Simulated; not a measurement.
# OsCl4 (Cmmm): Hubbard U and Hund's J by constrained RPA

How strongly is the local Coulomb interaction screened in OsCl4 (Cmmm)?

Main program and level: unnamed code; non-magnetic LDA, then constrained RPA, plane waves, PAW.

## Step 1: Starting point

The structure is orthorhombic, space group Cmmm (No. 65). Conventional cell: a = 7.929 Å, b = 8.326 Å, c = 3.560 Å, α = 90.00°, β = 90.00°, γ = 90.00°. Nearest to Os lie 6 Cl at 2.26 to 2.38 Å. Nearest to Cl lie 2 Os at 2.38 Å. Cl has 1 Os at 2.26 Å nearest. Farther neighbours and most contacts between anions are not listed.

Coordinates:

```cif
data_structure
_symmetry_space_group_name_H-M 'Cmmm'
_symmetry_Int_Tables_number 65
_cell_length_a 7.9290
_cell_length_b 8.3260
_cell_length_c 3.5600
_cell_angle_alpha 90.000
_cell_angle_beta 90.000
_cell_angle_gamma 90.000
_cell_volume 235.02
loop_
_atom_site_label
_atom_site_type_symbol
_atom_site_symmetry_multiplicity
_atom_site_Wyckoff_symbol
_atom_site_fract_x
_atom_site_fract_y
_atom_site_fract_z
_atom_site_occupancy
Os1 Os 2 a 0.00000 0.00000 0.00000 1
Cl1 Cl 4 j 0.50000 0.68940 0.50000 1
Cl2 Cl 4 g 0.28520 0.00000 0.00000 1
```

The cell and positions come from the Crystallography Open Database and are kept as given unless a step says otherwise. Spin-orbit coupling is left out unless a step names it. The default PAW set here is soft_2. Its files were made with PBE.

## Step 2: LDA bands and orbital weights

This step: DFT, LDA, plane waves, PAW.

input.yaml reads:

```yaml
crystal:
  lattice:
    - [3.9645, -2.94368553, 2.94368553]
    - [3.9645, 2.94368553, -2.94368553]
    - [0.0, 2.51730014, 2.51730014]
  atoms:
    - { symbol: Os, position: [0.0, 0.0, 0.0] }
    - { symbol: Cl, position: [0.8106, 0.1894, 0.5] }
    - { symbol: Cl, position: [0.1894, 0.8106, 0.5] }
    - { symbol: Cl, position: [0.2852, 0.2852, 0.0] }
    - { symbol: Cl, position: [0.7148, 0.7148, 0.0] }
kpoints:
  mp_grid: { grid: [4, 4, 6] }
  band_path:
    path:
      - [[0.0, 0.0, 0.0], [-0.5, 0.5, 0.0], [-0.47672741, 0.52327259, 0.0]]
      - [[0.47672741, 0.47672741, 0.0], [0.0, 0.0, 0.0], [0.0, 0.0, 0.5], [0.47672741, 0.47672741, 0.5]]
      - [[-0.47672741, 0.52327259, 0.5], [-0.5, 0.5, 0.5], [-0.5, 0.5, 0.0]]
      - [[0.0, 0.0, 0.0], [0.0, 0.5, 0.0], [0.0, 0.5, 0.5], [0.0, 0.0, 0.5], [-0.5, 0.5, 0.5]]
    npoints: 10
hamiltonian:
  xc: lda
scf:
  occupations: { method: gaussian, width: 0.08 }
  n_extra_bands: 19
  max_iter: 150
output:
  eigenvalues: true
  forces: true
  stress: true
  fatbands: true
  write_density: true
  write_potential: true
  elf: true
  volumetric_format: npy
```

Started as:

```sh
dft run input.yaml --threads 4 --pin off --max-ram 9216MiB --backend cpu --events-out ev --progress --plain --runs-dir out
```

Numbers of over 12 decimals in the logs are rounded to 6 here.

The program printed:

```text
scf.n_extra_bands = 19 over 22 filled bands (N_el = 44.0): the run solves 41 bands
Engine: dft, aarch64-unknown-linux-gnu
Pseudopotentials: kind: paw
Pseudopotential: Os, paw, valence charge 16, recommended cutoff 420 eV (normal), Os.paw
Pseudopotential: Cl, paw, valence charge 7, recommended cutoff 420 eV (normal), Cl.paw
Functional definition: SPW92
  exchange = slater_x
  correlation = pw_c
Crystal: 5 atoms, lattice volume = 117.510 Å³
Basis set: ecut = 420 eV, 2303 PW (Γ)
Bands: 41, of which v1, the nominal top of the filled ones, is band 22 counted from 1 (21 counted from 0)
Symmetry: 8 space group operations
Space group: Cmmm (ITA 65), of the structure as read, at distance tolerance 4.9e-5 Å
k-points: 28 of 96
Non-local potential: Os, projectors of the file, l = 0: 3, l = 1: 2, l = 2: 2, l = 3: 1
Non-local potential: Cl, projectors of the file, l = 0: 2, l = 1: 2, l = 2: 2
PAW form: soft (Blöchl's): semilocal exchange-correlation on the pseudo side does not see the compensation charge
PAW frozen core: Os, regenerated for the run's functional, and the local potential with it (the file was generated under x = pbe(κ = 0.804, μ = 0.219515), c = pbe(β = 0.066725))
PAW frozen core: Cl, regenerated for the run's functional, and the local potential with it (the file was generated under x = pbe(κ = 0.804, μ = 0.219515), c = pbe(β = 0.066725))
PAW one-centre angular grid: Os, 590 points (default); XC on 64 Gauss nodes
PAW one-centre angular grid: Cl, 110 points (default); XC on 64 Gauss nodes
Initial density: superposition of atomic densities (neutral atoms: chi_scale 0, normalization atom), corrected by the library's trained network
Initial wavefunctions: pseudopotential atomic-orbital guess
Functional: x = slater, c = lda
SCF iter   1: F=—  HF=-15296.415203 eV  |F-HF|=—  |Δ(HF+E_count)|=         —  Δρ=8.71e-3  dr2=1.20e-1  ethr=1.77e-3  ⟨swp⟩=5.5  Hψ=5120  notcnv=0  defer=211
preconditioner: auto → LDOS  [metal: Δε(μ)=0.005 eV  Ē_g=14.852 eV  σ=0.080 eV  W_gap=0.04  n_scr=22 (ndim 8)  ℏωp=20.6 eV  f_vac=0.053  D(μ)=7.69/eV (n_scr^D=74)  β→1.0]
SCF iter   2: F=—  HF=-15296.403275 eV  |F-HF|=—  |Δ(HF+E_count)|=   1.19e-2  Δρ=7.14e-3  dr2=5.69e-2  ethr=2.73e-4  ⟨swp⟩=1.0  Hψ=1373  notcnv=0  defer=280
SCF iter   3: F=—  HF=-15296.403957 eV  |F-HF|=—  |Δ(HF+E_count)|=   6.81e-4  Δρ=8.07e-3  dr2=5.95e-2  ethr=1.29e-4  ⟨swp⟩=2.2  Hψ=1433  notcnv=0  defer=280
SCF iter   4: F=—  HF=-15296.395929 eV  |F-HF|=—  |Δ(HF+E_count)|=   8.03e-3  Δρ=3.04e-3  dr2=1.98e-2  ethr=1.29e-4  ⟨swp⟩=1.0  Hψ=821  notcnv=0  defer=280
SCF iter   5: F=—  HF=-15296.393692 eV  |F-HF|=—  |Δ(HF+E_count)|=   2.24e-3  Δρ=1.40e-3  dr2=4.79e-3  ethr=4.50e-5  ⟨swp⟩=1.0  Hψ=821  notcnv=0  defer=280
SCF iter   6: F=—  HF=-15296.392974 eV  |F-HF|=—  |Δ(HF+E_count)|=   7.18e-4  Δρ=4.31e-4  dr2=3.38e-4  ethr=1.09e-5  ⟨swp⟩=1.9  Hψ=905  notcnv=0  defer=280
SCF iter   7: F=—  HF=-15296.392934 eV  |F-HF|=—  |Δ(HF+E_count)|=   4.04e-5  Δρ=1.14e-4  dr2=2.30e-5  ethr=7.68e-7  ⟨swp⟩=2.0  Hψ=1150  notcnv=0  defer=280
SCF iter   8: F=—  HF=-15296.392944 eV  |F-HF|=—  |Δ(HF+E_count)|=   1.01e-5  Δρ=2.85e-5  dr2=1.06e-6  ethr=5.22e-8  ⟨swp⟩=2.1  Hψ=1327  notcnv=0  defer=277
SCF iter   9: F=—  HF=-15296.392944 eV  |F-HF|=—  |Δ(HF+E_count)|=   6.10e-9  Δρ=1.13e-5  dr2=2.27e-7  ethr=2.40e-9  ⟨swp⟩=2.0  Hψ=1162  notcnv=0  defer=277
SCF iter  10: F=-15296.392944 eV  HF=-15296.392944 eV  |F-HF|=3.28e-8  |Δ(HF+E_count)|=   4.31e-8  Δρ=4.71e-6  dr2=3.95e-8  ethr=2.27e-10  ⟨swp⟩=15.6  Hψ=7942  notcnv=0
SCF 1 converged in 10 iterations: F = -15296.392944 eV  dr2 = 3.95e-8
  greatest PAW one-centre occupation: 1.000 electrons in one spin orbital (limit 2), on the Os atom at site 0 (counted from 0), in its partial waves of l = 0
NSCF: frozen V_eff on 114 k-points
SCF converged after 10 iterations
Free energy (F): -15296.392944 eV
Harris-Foulkes:  -15296.392944 eV  (|F-HF|=3.28e-8)
Internal energy: -15296.369196 eV  (E = F + TS)
E sigma→0 (E₀):  -15296.381070 eV
Entropy (-TS):   -0.023748 eV (-4.750 meV/atom)
Fermi energy:    4.929848 eV
--- Per-component energies (eV) ---
  E_band       = -447.137069
  E_kinetic    = 1202.181936
  E_local      = -3556.013667  (includes V_loc(G=0)·N_el)
  E_nonlocal   = 125.771073
  E_hartree    = 1375.779912
  E_xc         = -683.670303
  E_vxc        = -763.050300  (∫ρ·V_xc dr)
  E_paw        = -11247.741146  (= ΣΔE_a)
  E_vpaw       = -207.584155  (= ΣTr[D̂ρ^β])
  E_aug_tail   = 0.000327  (compensation charges beyond the density's cutoff)
  E_ewald      = -2513.802029
  E_core_change = 1.124701  (= ΣΔE_core)
  E_smearing   = -0.023748  (= −TS)
  E_closure    = -0.000000  (closes the sum)
  Σ components = -15296.392944   (vs F -15296.392944, Δ=0.00e0)
--- Forces (eV/Å), atoms counted from 1 ---
  atom   1  Os    -0.00000000     0.00000000    -0.00000000
  atom   2  Cl     0.00000000    -0.46463922     0.46463922
  atom   3  Cl     0.00000000     0.46463922    -0.46463922
  atom   4  Cl    -0.24337203    -0.00000000    -0.00000000
  atom   5  Cl     0.24337203     0.00000000    -0.00000000
  max |Σ_I F_I| component: 5.55e-17 eV/Å
--- Stress (GPa, compression-positive) ---
       -3.193994       0.000000      -0.000000
        0.000000      -4.929999      -0.234952
       -0.000000      -0.234952      -4.929999
  P = ⅓ Tr σ = -4.3513 GPa (-43.513 kbar)
--- Band table (eV; the first three rows and the last of 28) ---
  k-point 0: bands = [... 18 lower, 3.4738, 3.5034, 3.6362, 4.8686, 5.1624, 7.3144, 7.9389, 9.8548, ... 15 higher]
  k-point 1: bands = [... 18 lower, 3.2842, 3.3539, 4.2141, 4.8335, 5.0701, 6.8330, 7.7602, 10.5616, ... 15 higher]
  k-point 2: bands = [... 18 lower, 2.8342, 3.0417, 4.4652, 4.8551, 5.1605, 6.9254, 7.3696, 11.3994, ... 15 higher]
  k-point 27: bands = [... 18 lower, 3.0075, 3.3004, 4.2022, 4.6377, 4.8131, 7.3067, 7.9915, 10.5741, ... 15 higher]
```

Wall time 5.7 s (4 threads of Arm Neoverse V2, shared host); peak memory 0.56 GiB; 22 s of CPU time.

The column dr2 measures how far the density is from self-consistency, as an energy; F and HF (Harris–Foulkes) agree once it is small.

This step gave:

* pressure: -4.351 GPa

Electronic bands along the path, in eV, zero at the Fermi level:

```tsv
point	band 19	band 20	band 21	band 22	band 23	band 24	band 25	band 26
Γ	-1.46	-1.43	-1.29	-0.06	0.23	2.38	3.01	4.92
halfway	-1.62	-1.58	-1.37	0.24	0.28	2.39	2.65	5.79
Y	-1.98	-1.66	-1.35	0.25	0.59	2.19	2.35	6.66
halfway	-1.98	-1.66	-1.35	0.25	0.59	2.20	2.35	6.67
C0	-1.97	-1.66	-1.35	0.25	0.59	2.21	2.35	6.67
jump to Σ0	-1.97	-1.66	-1.35	0.25	0.59	2.21	2.35	6.67
halfway	-1.54	-1.46	-1.37	0.15	0.25	2.37	3.15	6.42
Γ	-1.46	-1.43	-1.29	-0.06	0.23	2.38	3.01	4.92
halfway	-1.93	-1.71	-0.46	-0.10	0.15	1.83	2.62	6.22
Z	-2.19	-2.17	-0.76	-0.04	0.35	2.35	2.36	6.72
halfway	-2.02	-2.01	-0.74	-0.17	0.02	2.36	3.12	6.65
A0	-1.92	-1.63	-0.73	-0.29	-0.12	2.38	3.07	5.65
jump to E0	-1.92	-1.63	-0.73	-0.29	-0.12	2.38	3.07	5.65
halfway	-1.92	-1.63	-0.73	-0.29	-0.12	2.38	3.06	5.65
T	-1.92	-1.63	-0.73	-0.29	-0.12	2.38	3.06	5.64
halfway	-2.11	-1.78	-0.35	-0.19	0.20	1.95	2.64	6.40
Y	-1.98	-1.66	-1.35	0.25	0.59	2.19	2.35	6.66
jump to Γ	-1.46	-1.43	-1.29	-0.06	0.23	2.38	3.01	4.92
halfway	-1.47	-1.47	-1.38	0.07	0.18	2.39	3.13	5.64
S	-1.73	-1.47	-1.37	0.13	0.13	2.40	3.22	6.57
halfway	-1.97	-1.77	-0.48	-0.09	0.03	1.85	3.18	7.33
R	-2.03	-1.99	-0.75	-0.21	-0.07	2.39	3.21	7.04
halfway	-2.11	-2.10	-0.75	-0.11	0.16	2.36	2.78	6.84
Z	-2.19	-2.17	-0.76	-0.04	0.35	2.35	2.36	6.72
halfway	-2.13	-1.91	-0.73	-0.09	0.04	2.36	2.70	6.18
T	-1.92	-1.63	-0.73	-0.29	-0.12	2.38	3.06	5.64
```

Of the projections kept (Os 5d, Cl 3p), the largest for each band there; the rest of the weight can lie on other orbitals:

```tsv
point	band 19	band 20	band 21	band 22	band 23	band 24	band 25	band 26
Γ	Cl 3p 1.00	Os 5d 0.82	Cl 3p 0.98	Os 5d 0.67	Cl 3p 0.54	Os 5d 0.50	Os 5d 0.47	Cl 3p 0.13
Y	Cl 3p 0.99	Cl 3p 1.00	Os 5d 0.79	Cl 3p 0.53	Os 5d 0.58	Os 5d 0.54	Os 5d 0.50	Cl 3p 0.20
C0	Cl 3p 0.99	Cl 3p 1.00	Os 5d 0.79	Cl 3p 0.53	Os 5d 0.58	Os 5d 0.53	Os 5d 0.50	Cl 3p 0.20
Σ0	Cl 3p 0.99	Cl 3p 1.00	Os 5d 0.79	Cl 3p 0.53	Os 5d 0.58	Os 5d 0.53	Os 5d 0.50	Cl 3p 0.20
Γ	Cl 3p 1.00	Os 5d 0.82	Cl 3p 0.98	Os 5d 0.67	Cl 3p 0.54	Os 5d 0.50	Os 5d 0.47	Cl 3p 0.13
Z	Cl 3p 1.00	Cl 3p 0.99	Os 5d 0.96	Os 5d 0.55	Os 5d 0.57	Os 5d 0.58	Os 5d 0.52	Cl 3p 0.19
```

Electrostatic potential energy in the ab plane of the conventional cell at fractional z = 0.000, with atoms of Os and Cl within 0.2 Å of it. With pseudopotentials it is smooth inside the atoms' cores, unlike the true potential.

Ten even steps from '0' (-51 eV) to '9' (11 eV), each cell a mean:
```
0047510159999730037620
2368753589999964468852
6789988899999998899987
9999999999999999999999
9999999999999999999999
9999999999999999999999
9999999999999999999999
9999999999999999999999
9999889998767899888999
9996446885223788535899
9973003762000475101599
9972002761000474000589
9984114873002586213699
9998668986445898767999
9999999998888999999999
9999999999999999999999
9999999999999999999999
9999999999999999999999
9999999999999999999999
8899999999999999999998
4689876799999986689875
0258631379999841258731
0047400058999720027610
```
Columns run along a (7.9 Å; values clipped at the 3rd and 97th percentile), rows up along b (8.3 Å), edges of the conventional cell, whose origin can differ from the input's. Atoms in or near the plane, at fractional coordinates: Os at (0.00, 0.00), Os at (0.50, 0.50), Cl at (0.29, 0.00), Cl at (0.79, 0.50), Cl at (0.21, 0.50), Cl at (0.71, 0.00).

ELF in the ab plane of the conventional cell at fractional z = 0.000, with atoms of Os and Cl within 0.2 Å of it. It is the smooth field of the valence electrons, not physical close to the nuclei.

Ten even steps from '0' (0.01) to '9' (0.88), each cell a mean:
```
6745876897205997687367
8634899996104899986357
5422589984002699974235
3211256631000256631122
1000011100000001100001
0000000000000000000000
0000110000110000011000
0024653112232112465300
0268997323554225899740
0489998635786348999961
0599768736767458768972
0598548735646458647972
0499889735777358889971
0379998534675337999951
0147885223443224788620
0002331001121101233100
0000000000000000000000
0000000000000000000000
2110123310000023310011
4322478852001478752123
7533799995103799985246
7735888997104999897357
4645864797205995487356
```
Columns run along a (7.9 Å), rows up along b (8.3 Å), edges of the conventional cell, whose origin can differ from the input's. Atoms in or near the plane, at fractional coordinates: Os at (0.00, 0.00), Os at (0.50, 0.50), Cl at (0.29, 0.00), Cl at (0.79, 0.50), Cl at (0.21, 0.50), Cl at (0.71, 0.00).

(Part 1 of 2 ends here.)

[Paths, hosts, dates, memory and timing lines, banners, echoed tables and standing remarks are left out of the program output.]

[Logs are printed without paths, hosts, clocks, repeated set-up lines and the standing remarks that a program may print on its own settings, such as how far it seeks lower states.]

[Runs of the session that timed out or met a known fault of the program may be left out.]

[Hosts, paths, dates, database ids (printed as entryN), source tags and the programs' standing remarks are cut or masked in the printed files.]
